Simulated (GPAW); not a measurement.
**Ballistic transport through a carbon nanotube (4, 4); one C replaced by N, cheap and dear**

Aim: T(E), conductance and thermopower of a carbon nanotube (4, 4); one C replaced by N, and what cheaper settings cost in accuracy.

Method: GPAW LCAO, PAW setups; Landauer transmission from Green's functions with principal layers (ASE), zero bias, in GPAW 26.7.0.

## (1) The structure

The cell holds 192 atoms: 191 C and 1 N. Cell: a = 13.424 Å, b = 13.424 Å, c = 29.514 Å, α = 90.0°, β = 90.0°, γ = 90.0°. Regions: left lead, 80 atoms (80 C); channel, 32 atoms (31 C and 1 N); right lead, 80 atoms (80 C). Vacuum lies along a and b. The structure is stacked along c, and the current runs across the ab planes.

## (2) Single-zeta polarised basis

One radial function a shell plus polarisation makes the matrices smaller; the question is what that costs.

The input, run.py:

```python
import json
import numpy as np
from ase import Atoms
from ase.transport.calculators import TransportCalculator
from gpaw import GPAW, FermiDirac
from gpaw.lcao.tools import get_lcao_hamiltonian
from scipy.linalg import eigh

# The junction with lead layers at both ends, along the third cell vector
device = Atoms(
    ['C', 'C', 'C', 'C', 'C', 'C', 'C', 'C', 'C', 'C', 'C', 'C', 'C', 'C', 'C', 'C', 'C', 'C', 'C', 'C', 'C', 'C', 'C', 'C', 'C', 'C', 'C', 'C', 'C', 'C', 'C', 'C', 'C', 'C', 'C', 'C', 'C', 'C', 'C', 'C', 'C', 'C', 'C', 'C', 'C', 'C', 'C', 'C', 'C', 'C', 'C', 'C', 'C', 'C', 'C', 'C', 'C', 'C', 'C', 'C', 'C', 'C', 'C', 'C', 'C', 'C', 'C', 'C', 'C', 'C', 'C', 'C', 'C', 'C', 'C', 'C', 'C', 'C', 'C', 'C', 'C', 'C', 'C', 'C', 'C', 'C', 'C', 'C', 'C', 'C', 'C', 'C', 'C', 'C', 'C', 'C', 'C', 'C', 'C', 'N', 'C', 'C', 'C', 'C', 'C', 'C', 'C', 'C', 'C', 'C', 'C', 'C', 'C', 'C', 'C', 'C', 'C', 'C', 'C', 'C', 'C', 'C', 'C', 'C', 'C', 'C', 'C', 'C', 'C', 'C', 'C', 'C', 'C', 'C', 'C', 'C', 'C', 'C', 'C', 'C', 'C', 'C', 'C', 'C', 'C', 'C', 'C', 'C', 'C', 'C', 'C', 'C', 'C', 'C', 'C', 'C', 'C', 'C', 'C', 'C', 'C', 'C', 'C', 'C', 'C', 'C', 'C', 'C', 'C', 'C', 'C', 'C', 'C', 'C', 'C', 'C', 'C', 'C', 'C', 'C', 'C', 'C', 'C', 'C', 'C', 'C', 'C', 'C', 'C', 'C', 'C', 'C'],
    positions=[
        [4.00000, 6.71200, 0.61488],
        [4.36334, 5.35600, 0.61488],
        [5.35600, 9.06066, 0.61488],
        [6.71200, 9.42400, 0.61488],
        [6.71200, 4.00000, 0.61488],
        [8.06800, 4.36334, 0.61488],
        [9.06066, 8.06800, 0.61488],
        [9.42400, 6.71200, 0.61488],
        [4.09241, 7.41392, 1.84463],
        [4.79433, 8.62967, 1.84463],
        [4.79433, 4.79433, 1.84463],
        [6.01008, 4.09241, 1.84463],
        [7.41392, 9.33159, 1.84463],
        [8.62967, 8.62967, 1.84463],
        [8.62967, 4.79433, 1.84463],
        [9.33159, 6.01008, 1.84463],
        [4.00000, 6.71200, 3.07439],
        [4.36334, 5.35600, 3.07439],
        [5.35600, 9.06066, 3.07439],
        [6.71200, 9.42400, 3.07439],
        [6.71200, 4.00000, 3.07439],
        [8.06800, 4.36334, 3.07439],
        [9.06066, 8.06800, 3.07439],
        [9.42400, 6.71200, 3.07439],
        [4.09241, 7.41392, 4.30415],
        [4.79433, 8.62967, 4.30415],
        [4.79433, 4.79433, 4.30415],
        [6.01008, 4.09241, 4.30415],
        [7.41392, 9.33159, 4.30415],
        [8.62967, 8.62967, 4.30415],
[... 156 atom lines left out ...]
        [4.79433, 4.79433, 28.89927],
        [6.01008, 4.09241, 28.89927],
        [7.41392, 9.33159, 28.89927],
        [8.62967, 8.62967, 28.89927],
        [8.62967, 4.79433, 28.89927],
        [9.33159, 6.01008, 28.89927]],
    cell=[[13.424, 0.0, 0.0], [0.0, 13.424, 0.0], [0.0, 0.0, 29.51415]],
    pbc=True)

# One principal layer of the lead: the first 48 atoms of the device
lead = Atoms(
    ['C', 'C', 'C', 'C', 'C', 'C', 'C', 'C', 'C', 'C', 'C', 'C', 'C', 'C', 'C', 'C', 'C', 'C', 'C', 'C', 'C', 'C', 'C', 'C', 'C', 'C', 'C', 'C', 'C', 'C', 'C', 'C', 'C', 'C', 'C', 'C', 'C', 'C', 'C', 'C', 'C', 'C', 'C', 'C', 'C', 'C', 'C', 'C'],
    positions=[
        [4.00000, 6.71200, 0.61488],
        [4.36334, 5.35600, 0.61488],
        [5.35600, 9.06066, 0.61488],
        [6.71200, 9.42400, 0.61488],
        [6.71200, 4.00000, 0.61488],
        [8.06800, 4.36334, 0.61488],
        [9.06066, 8.06800, 0.61488],
        [9.42400, 6.71200, 0.61488],
        [4.09241, 7.41392, 1.84463],
        [4.79433, 8.62967, 1.84463],
        [4.79433, 4.79433, 1.84463],
        [6.01008, 4.09241, 1.84463],
        [7.41392, 9.33159, 1.84463],
        [8.62967, 8.62967, 1.84463],
        [8.62967, 4.79433, 1.84463],
        [9.33159, 6.01008, 1.84463],
        [4.00000, 6.71200, 3.07439],
        [4.36334, 5.35600, 3.07439],
        [5.35600, 9.06066, 3.07439],
        [6.71200, 9.42400, 3.07439],
        [6.71200, 4.00000, 3.07439],
        [8.06800, 4.36334, 3.07439],
        [9.06066, 8.06800, 3.07439],
        [9.42400, 6.71200, 3.07439],
        [4.09241, 7.41392, 4.30415],
        [4.79433, 8.62967, 4.30415],
        [4.79433, 4.79433, 4.30415],
        [6.01008, 4.09241, 4.30415],
        [7.41392, 9.33159, 4.30415],
        [8.62967, 8.62967, 4.30415],
        [8.62967, 4.79433, 4.30415],
        [9.33159, 6.01008, 4.30415],
        [4.00000, 6.71200, 5.53390],
        [4.36334, 5.35600, 5.53390],
        [5.35600, 9.06066, 5.53390],
        [6.71200, 9.42400, 5.53390],
        [6.71200, 4.00000, 5.53390],
        [8.06800, 4.36334, 5.53390],
        [9.06066, 8.06800, 5.53390],
        [9.42400, 6.71200, 5.53390],
        [4.09241, 7.41392, 6.76366],
        [4.79433, 8.62967, 6.76366],
        [4.79433, 4.79433, 6.76366],
        [6.01008, 4.09241, 6.76366],
        [7.41392, 9.33159, 6.76366],
        [8.62967, 8.62967, 6.76366],
        [8.62967, 4.79433, 6.76366],
        [9.33159, 6.01008, 6.76366]],
    cell=[[13.424, 0.0, 0.0], [0.0, 13.424, 0.0], [0.0, 0.0, 7.37854]],
    pbc=True)

settings = dict(mode='lcao', basis='szp(dzp)', xc='PBE', h=0.18,
                occupations=FermiDirac(0.1), maxiter=250,
                mixer=dict(beta=0.1, nmaxold=8, weight=100.0),
                convergence=dict(density=0.0001))
energies = np.arange(-2, 2 + 1e-9, 0.05)
eta = 0.0001
n1, n2 = 1, 1
# k and -k transmit alike, so half of the mesh across the current serves
mesh = [(i, j) for i in range(n1) for j in range(n2) if (i, j) <= (-i % n1, -j % n2)]
weights = np.array([1 if (i, j) == (-i % n1, -j % n2) else 2 for i, j in mesh]) / (n1 * n2)


def ground_state(atoms, size, txt):
    atoms.calc = GPAW(kpts={'size': size, 'gamma': True}, symmetry={'tolerance': 1e-3}, txt=txt, **settings)
    atoms.get_potential_energy()
    return atoms.calc.get_fermi_level()


def blocks(atoms, fermi, points, nz, cells):
    """H - E_F S and S between cell 0 and the cells above it, at each point across the current."""
    kz = np.arange(nz) / nz
    calc = atoms.calc.fixed_density(kpts=[(*k, z) for k in points for z in kz], symmetry='off', txt=None)
    H, S = get_lcao_hamiltonian(calc)
    H = (H - fermi * S).reshape(len(H), len(points), nz, *S.shape[1:])
    S = S.reshape(H.shape[1:])
    phases = [np.exp(-2j * np.pi * kz * R) / nz for R in cells]
    return [(np.einsum('skzij,z->ksij', H, p), np.einsum('kzij,z->kij', S, p)) for p in phases]


def pair(a, b):
    return np.block([[a, b], [b.T.conj(), a]])


def count_channels(h, s, cells, nk=240):
    """Half the number of times that the lead's bands cross each energy, unfolded to its shortest repeat."""
    b = len(h) // cells
    bands = []
    for k in (np.arange(nk + 1) + 0.5) / nk:
        hk, sk = h[:b, :b].copy(), s[:b, :b].copy()
        for R in range(1, cells):
            phase, block = np.exp(2j * np.pi * k * R), slice(R * b, (R + 1) * b)
            hk += h[:b, block] * phase + (h[:b, block] * phase).T.conj()
            sk += s[:b, block] * phase + (s[:b, block] * phase).T.conj()
        w, u = eigh(sk)
        x = u[:, w > 1e-5] / w[w > 1e-5]**0.5  # drop near-dependent combinations
        bands.append(np.r_[eigh(x.T.conj() @ hk @ x, eigvals_only=True), [1e9] * (w <= 1e-5).sum()])
    below = np.array(bands)[:, :, None] < energies
    return (below[1:] != below[:-1]).sum((0, 1)) / 2


fermi_lead = ground_state(lead, (1, 1, 15), 'lead.txt')
fermi_device = ground_state(device, (1, 1, 3), 'device.txt')
T, channels, eigen, tail, misfit, shifts = [], [], [], 0.0, 0.0, []
for first in range(0, len(mesh), 3):
    points = [(i / n1, j / n2) for i, j in mesh[first:first + 3]]
    (H0k, S0k), (H1k, S1k), (H2k, _) = blocks(lead, fermi_lead, points, 5, range(3))
    [(Hk, Sk)] = blocks(device, fermi_device, points, 2, [0])
    tail = max(tail, abs(H2k).max())
    for H0, S0, H1, S1, H, S in zip(H0k, S0k, H1k, S1k, Hk, Sk):
        n = len(S0)
        # Shift the lead onto the potential of the device's first layer
        shift = ((H[:, 0, 0] - H0[:, 0, 0]) / S0[0, 0]).real.mean()
        shifts.append(shift)
        misfit = max(misfit, abs(H[:, :n, :n] - H0 - shift * S0).max())
        Tk, Ck, Ek = [], [], []
        for s in range(len(H)):
            t = s % len(H0)  # a lead without moments serves both spins
            h1, s1 = pair(H0[t] + shift * S0, H1[t] + shift * S1), pair(S0, S1)
            leads = dict(h1=h1, s1=s1, energies=energies, eta=eta, eta1=eta, eta2=eta)
            calc = TransportCalculator(h=H[s], s=S, eigenchannels=3, **leads)
            Tk.append(calc.get_transmission())
            Ek.append(np.sort(calc.eigenchannels_ne, axis=0)[::-1])
            Ck.append(count_channels(h1, s1, 6))
        T.append(Tk)
        channels.append(Ck)
        eigen.append(Ek)
T, channels = np.array(T), np.array(channels)
mean, open_channels = np.einsum('kse,k->se', T, weights), np.einsum('kse,k->se', channels, weights)

print(f'basis functions: device {len(S)}, principal layer {n}')
print(f'Fermi level: lead {fermi_lead:.4f} eV, device {fermi_device:.4f} eV; lead shifted by {np.mean(shifts):.4f} eV')
print(f'largest coupling past the next layer {tail:.2e} eV, largest misfit of the first layer {misfit:.3f} eV')
print('  E-E_F (eV)   ' + 'T (one spin)  channels')
for e, t, c in zip(energies, mean.T, open_channels.T):
    print(f'{e:10.3f}  ', *[f'{x:11.4e}' for x in t], *[f'{x:9.4f}' for x in c])

kT = 8.617333e-5 * 77
fine = np.linspace(energies[0], energies[-1], 4001)
both = np.exp(np.interp(fine, energies, np.log(np.maximum(mean.sum(0) * 2 / len(mean), 1e-30))))
fermi = lambda mu: 1 / (1 + np.exp(np.clip((fine - mu) / kT, -200, 200)))
slope = fermi(0) * (1 - fermi(0)) / kT
G = np.trapezoid(both * slope, fine) / 2
seebeck = -np.trapezoid(both * slope * fine, fine) / (2 * G * 77) * 1e6
print(f'conductance at 77 K: {G:.5g} G0 a cell; thermopower {seebeck:.4g} uV/K')
bias = [0.1, 0.2, 0.5, 1.0, 1.5, 2.0]
current = [38.74 * np.trapezoid(both * (fermi(V / 2) - fermi(-V / 2)), fine) for V in bias]
for V, I in zip(bias, current):
    print(f'current from the zero-bias T(E) at {V} V: {I:.5g} uA')
zero = abs(energies).argmin()
json.dump(dict(energies=energies.tolist(), T=mean.tolist(), channels=open_channels.tolist(), G=G, seebeck=seebeck,
               bias=bias, current=current, tail=tail, misfit=misfit, shift=np.mean(shifts), n_device=len(S), n_lead=n,
               fermi=[fermi_lead, fermi_device], energy=device.get_potential_energy(),
               moments=device.get_magnetic_moments().tolist(), mesh=mesh, weights=weights.tolist(),
               T_k=T[:, :, zero].tolist(), eigen=np.array(eigen[0]).tolist()), open('result.json', 'w'))
```

The run is started by

```sh
$ OMP_NUM_THREADS=1 OPENBLAS_NUM_THREADS=1 python run.py
```

The program printed:

```text
basis functions: device 1728, principal layer 432
Fermi level: lead -2.5698 eV, device -2.4932 eV; lead shifted by -0.0076 eV
largest coupling past the next layer 4.46e-15 eV, largest misfit of the first layer 0.027 eV
  E-E_F (eV)   T (one spin)  [channel counts left out]
    -2.000    3.6273e+00
    -1.950    3.2941e+00
    -1.900    2.8571e+00
    -1.850    2.2904e+00
    -1.800    1.9942e+00
    -1.750    9.9885e-01
    -1.700    9.9867e-01
    -1.650    1.7915e+00
    -1.600    1.8920e+00
    -1.550    1.9139e+00
    -1.500    1.9238e+00
    -1.450    1.9309e+00
    -1.400    1.9369e+00
    -1.350    1.9421e+00
    -1.300    1.9463e+00
    -1.250    1.9495e+00
[...]
1.650    6.4849e+00
     1.700    6.4998e+00
     1.750    6.5100e+00
     1.800    6.5164e+00
     1.850    6.5085e+00
     1.900    6.5232e+00
     1.950    6.5221e+00
     2.000    6.5195e+00
conductance at 77 K: 1.8131 G0 a cell; thermopower 0.5655 uV/K
current from the zero-bias T(E) at 0.1 V: 14.074 uA
current from the zero-bias T(E) at 0.2 V: 28.151 uA
current from the zero-bias T(E) at 0.5 V: 69.594 uA
current from the zero-bias T(E) at 1.0 V: 131.54 uA
current from the zero-bias T(E) at 1.5 V: 196.18 uA
current from the zero-bias T(E) at 2.0 V: 268.42 uA
```

Wall time 46 min (1 thread of Arm Neoverse V1, shared host); peak memory 4.1 GiB.

Numbers from this step:

- conductance: 1.813 G₀
- largest coupling past the next principal layer: 4.46e-15 eV
- largest misfit of the first principal layer: 0.02721 eV
- shift that aligns the lead: -0.007635 eV
- basis functions of the junction: 1728
- basis functions of a principal layer: 432
- transmission at the Fermi level (one spin): 1.811

One spin. Transmission, zone mean against energy, zero at the Fermi level:

| energy (eV) | transmission, zone mean |
| --- | --- |
| -2.00 | 3.63 |
| -1.90 | 2.86 |
| -1.80 | 1.99 |
| -1.70 | 0.999 |
| -1.55 | 1.91 |
| -1.45 | 1.93 |
| -1.35 | 1.94 |
| -1.25 | 1.95 |
| -1.15 | 1.95 |
| -1.05 | 1.95 |
| -0.90 | 1.95 |
| -0.80 | 1.95 |
| -0.70 | 1.95 |
| -0.60 | 1.94 |
| -0.50 | 1.93 |
| -0.40 | 1.92 |
| -0.25 | 1.90 |
| -0.15 | 1.88 |
| -0.05 | 1.85 |
| 0.00 | 1.81 |
| 0.05 | 1.79 |
| 0.15 | 1.71 |
| 0.25 | 1.58 |
| 0.40 | 1.20 |
| 0.50 | 0.994 |
| 0.60 | 1.29 |
| 0.70 | 1.70 |
| 0.80 | 1.86 |
| 0.90 | 1.86 |
| 1.05 | 2.55 |
| 1.15 | 3.49 |
| 1.25 | 5.77 |
| 1.35 | 6.18 |
| 1.45 | 6.35 |
| 1.55 | 6.44 |
| 1.70 | 6.50 |
| 1.80 | 6.52 |
| 1.90 | 6.52 |
| 2.00 | 6.52 |

Not self-consistent under bias; the bias window is split evenly. The current through one cell, from the zero-bias transmission by bias:

| bias (V) | current through one cell, from the zero-bias transmission (μA) |
| --- | --- |
| 0.100 | 14.1 |
| 0.200 | 28.2 |
| 0.500 | 69.6 |
| 1.000 | 132 |
| 1.500 | 196 |
| 2.000 | 268 |

Transmission of the three most open eigenchannels against energy, zero at the Fermi level:

| energy (eV) | channel 1 | channel 2 | channel 3 |
| --- | --- | --- | --- |
| -2.00 | 0.999 | 0.838 | 0.783 |
| -1.90 | 0.999 | 0.653 | 0.566 |
| -1.80 | 0.999 | 0.508 | 0.222 |
| -1.70 | 0.999 | 1.3e-7 | 1.8e-9 |
| -1.55 | 0.998 | 0.916 | 1.1e-11 |
| -1.45 | 0.998 | 0.933 | 1.6e-12 |
| -1.35 | 0.998 | 0.944 | 0 |
| -1.25 | 0.998 | 0.952 | 0 |
| -1.15 | 0.998 | 0.957 | 0 |
| -1.05 | 0.997 | 0.957 | 0 |
| -0.90 | 0.997 | 0.955 | 0 |
| -0.80 | 0.997 | 0.952 | 0 |
| -0.70 | 0.997 | 0.949 | 0 |
| -0.60 | 0.997 | 0.944 | 0 |
| -0.50 | 0.997 | 0.937 | 0 |
| -0.40 | 0.997 | 0.927 | 0 |
| -0.25 | 0.997 | 0.906 | 0 |
| -0.15 | 0.997 | 0.883 | 0 |
| -0.05 | 0.997 | 0.852 | 0 |
| 0.00 | 0.998 | 0.813 | 0 |
| 0.05 | 0.997 | 0.797 | 0 |
| 0.15 | 0.997 | 0.718 | 0 |
| 0.25 | 0.996 | 0.584 | 0 |
| 0.40 | 0.995 | 0.209 | 8.7e-12 |
| 0.50 | 0.994 | 2.1e-5 | 3.1e-7 |
| 0.60 | 0.992 | 0.296 | 5.9e-11 |
| 0.70 | 0.986 | 0.710 | 1.2e-10 |
| 0.80 | 0.968 | 0.893 | 7.2e-9 |
| 0.90 | 0.998 | 0.860 | 3.0e-7 |
| 1.05 | 0.998 | 0.708 | 0.658 |
| 1.15 | 0.997 | 0.971 | 0.957 |
| 1.25 | 0.999 | 0.985 | 0.977 |
| 1.35 | 0.998 | 0.993 | 0.988 |
| 1.45 | 0.999 | 0.996 | 0.992 |
| 1.55 | 0.999 | 0.997 | 0.994 |
| 1.70 | 0.999 | 0.998 | 0.995 |
| 1.80 | 0.999 | 0.998 | 0.995 |
| 1.90 | 0.999 | 0.998 | 0.995 |
| 2.00 | 0.999 | 0.998 | 0.996 |

Couplings past the next layer reach 4.5e-15 eV, small enough to drop; the matrix elements of the cell's first layer differ from the bulk lead's by up to 0.027 eV. That layer keeps its own values in the calculation, and only beyond it is the lead taken as perfect.

## (3) Minimal basis, basis sz(dzp)

The minimal basis is the cheapest rung: no second zeta and no polarisation.

Edit run.py of step 2 so:

```diff
@@ -107,3 +107,3 @@
 
-settings = dict(mode='lcao', basis='szp(dzp)', xc='PBE', h=0.18,
+settings = dict(mode='lcao', basis='sz(dzp)', xc='PBE', h=0.18,
                 occupations=FermiDirac(0.1), maxiter=250,
```

The program printed:

```text
basis functions: device 768, principal layer 192
Fermi level: lead -3.4217 eV, device -3.3354 eV; lead shifted by -0.0092 eV
largest coupling past the next layer 4.91e-15 eV, largest misfit of the first layer 0.026 eV
  E-E_F (eV)   T (one spin)  [channel counts left out]
    -2.000    3.1275e+00
    -1.950    2.6566e+00
    -1.900    2.6161e+00
    -1.850    1.7314e+00
    -1.800    9.9880e-01
    -1.750    1.7326e+00
    -1.700    1.8819e+00
    -1.650    1.9129e+00
    -1.600    1.9269e+00
    -1.550    1.9363e+00
    -1.500    1.9435e+00
    -1.450    1.9492e+00
    -1.400    1.9536e+00
    -1.350    1.9568e+00
    -1.300    1.9590e+00
    -1.250    1.9602e+00
[...]
1.650    6.1352e+00
     1.700    6.2280e+00
     1.750    6.2984e+00
     1.800    6.3508e+00
     1.850    6.3900e+00
     1.900    6.4194e+00
     1.950    6.4414e+00
     2.000    6.4575e+00
conductance at 77 K: 1.8501 G0 a cell; thermopower 0.3819 uV/K
current from the zero-bias T(E) at 0.1 V: 14.357 uA
current from the zero-bias T(E) at 0.2 V: 28.727 uA
current from the zero-bias T(E) at 0.5 V: 71.447 uA
current from the zero-bias T(E) at 1.0 V: 139.16 uA
current from the zero-bias T(E) at 1.5 V: 198.56 uA
current from the zero-bias T(E) at 2.0 V: 262.43 uA
```

Elapsed: 7.3 min, on 1 thread; peak memory 3 GiB.

Numbers from this step:

```
conductance                                    : 1.850 G₀
largest coupling past the next principal layer : 4.91e-15 eV
largest misfit of the first principal layer    : 0.02633 eV
shift that aligns the lead                     : -0.009178 eV
basis functions of the junction                : 768
basis functions of a principal layer           : 192
transmission at the Fermi level (one spin)     : 1.848
```

One spin. Transmission, zone mean against energy, zero at the Fermi level:

energy (eV), transmission, zone mean and a bar from the least value:
```
   -2.000       3.13 ############
   -1.800       1.00 
   -1.600       1.93 #####
   -1.400       1.95 #####
   -1.200       1.96 #####
   -1.150       1.96 #####
   -1.000       1.96 #####
   -0.800       1.96 #####
   -0.600       1.95 #####
   -0.400       1.93 #####
   -0.200       1.91 #####
    0.000       1.85 #####
    0.200       1.76 ####
    0.400       1.54 ###
    0.600       1.13 #
    0.800       1.13 #
    1.000       1.64 ####
    1.050       1.69 ####
    1.200       1.14 #
    1.400       3.65 ###############
    1.600       6.01 ############################
    1.800       6.35 #############################
    2.000       6.46 ##############################
```

Not self-consistent under bias; the bias window is split evenly. The current through one cell, from the zero-bias transmission by bias:

| bias (V) | current through one cell, from the zero-bias transmission (μA) |
| --- | --- |
| 0.100 | 14.4 |
| 0.200 | 28.7 |
| 0.500 | 71.4 |
| 1.000 | 139 |
| 1.500 | 199 |
| 2.000 | 262 |

Table of transmission of the three most open eigenchannels by energy, zero at the Fermi level:

| energy (eV) | channel 1 | channel 2 | channel 3 |
| --- | --- | --- | --- |
| -2.00 | 0.999 | 0.741 | 0.638 |
| -1.90 | 0.999 | 0.720 | 0.400 |
| -1.80 | 0.999 | 4.4e-6 | 4.2e-6 |
| -1.70 | 0.999 | 0.883 | 2.1e-10 |
| -1.55 | 0.998 | 0.938 | 3.5e-12 |
| -1.45 | 0.998 | 0.951 | 0 |
| -1.35 | 0.998 | 0.959 | 0 |
| -1.25 | 0.998 | 0.962 | 0 |
| -1.15 | 0.998 | 0.964 | 0 |
| -1.05 | 0.998 | 0.963 | 0 |
| -0.90 | 0.998 | 0.961 | 0 |
| -0.80 | 0.998 | 0.958 | 0 |
| -0.70 | 0.997 | 0.955 | 0 |
| -0.60 | 0.998 | 0.950 | 0 |
| -0.50 | 0.998 | 0.944 | 0 |
| -0.40 | 0.997 | 0.936 | 0 |
| -0.25 | 0.997 | 0.918 | 0 |
| -0.15 | 0.997 | 0.901 | 0 |
| -0.05 | 0.997 | 0.879 | 0 |
| 0.00 | 0.998 | 0.851 | 0 |
| 0.05 | 0.997 | 0.841 | 0 |
| 0.15 | 0.997 | 0.794 | 0 |
| 0.25 | 0.996 | 0.724 | 0 |
| 0.40 | 0.995 | 0.549 | 0 |
| 0.50 | 0.995 | 0.363 | 0 |
| 0.60 | 0.993 | 0.136 | 1.9e-12 |
| 0.70 | 0.991 | 2.5e-4 | 2.6e-9 |
| 0.80 | 0.986 | 0.141 | 1.0e-11 |
| 0.90 | 0.976 | 0.447 | 6.7e-12 |
| 1.05 | 0.923 | 0.765 | 5.1e-11 |
| 1.15 | 0.788 | 0.745 | 3.3e-9 |
| 1.25 | 0.998 | 0.411 | 1.8e-8 |
| 1.35 | 0.923 | 0.171 | 5.1e-4 |
| 1.45 | 0.999 | 0.914 | 0.896 |
| 1.55 | 0.999 | 0.981 | 0.970 |
| 1.70 | 0.999 | 0.995 | 0.989 |
| 1.80 | 0.999 | 0.997 | 0.992 |
| 1.90 | 0.998 | 0.998 | 0.994 |
| 2.00 | 0.998 | 0.998 | 0.994 |

The transmission at the Fermi level comes to 1.85. The current reaches 262 μA at 2 V, close to what the ratio of current to bias at 0.1 V would give.

(Part 1 of 2 ends here.)

[Logs are printed without paths, hosts, clocks, repeated set-up lines and the standing remarks that a program may print on its own settings, such as how far it seeks lower states.]

[Hosts, paths, dates, database ids (printed as entryN), source tags and the programs' standing remarks are cut or masked in the printed files.]
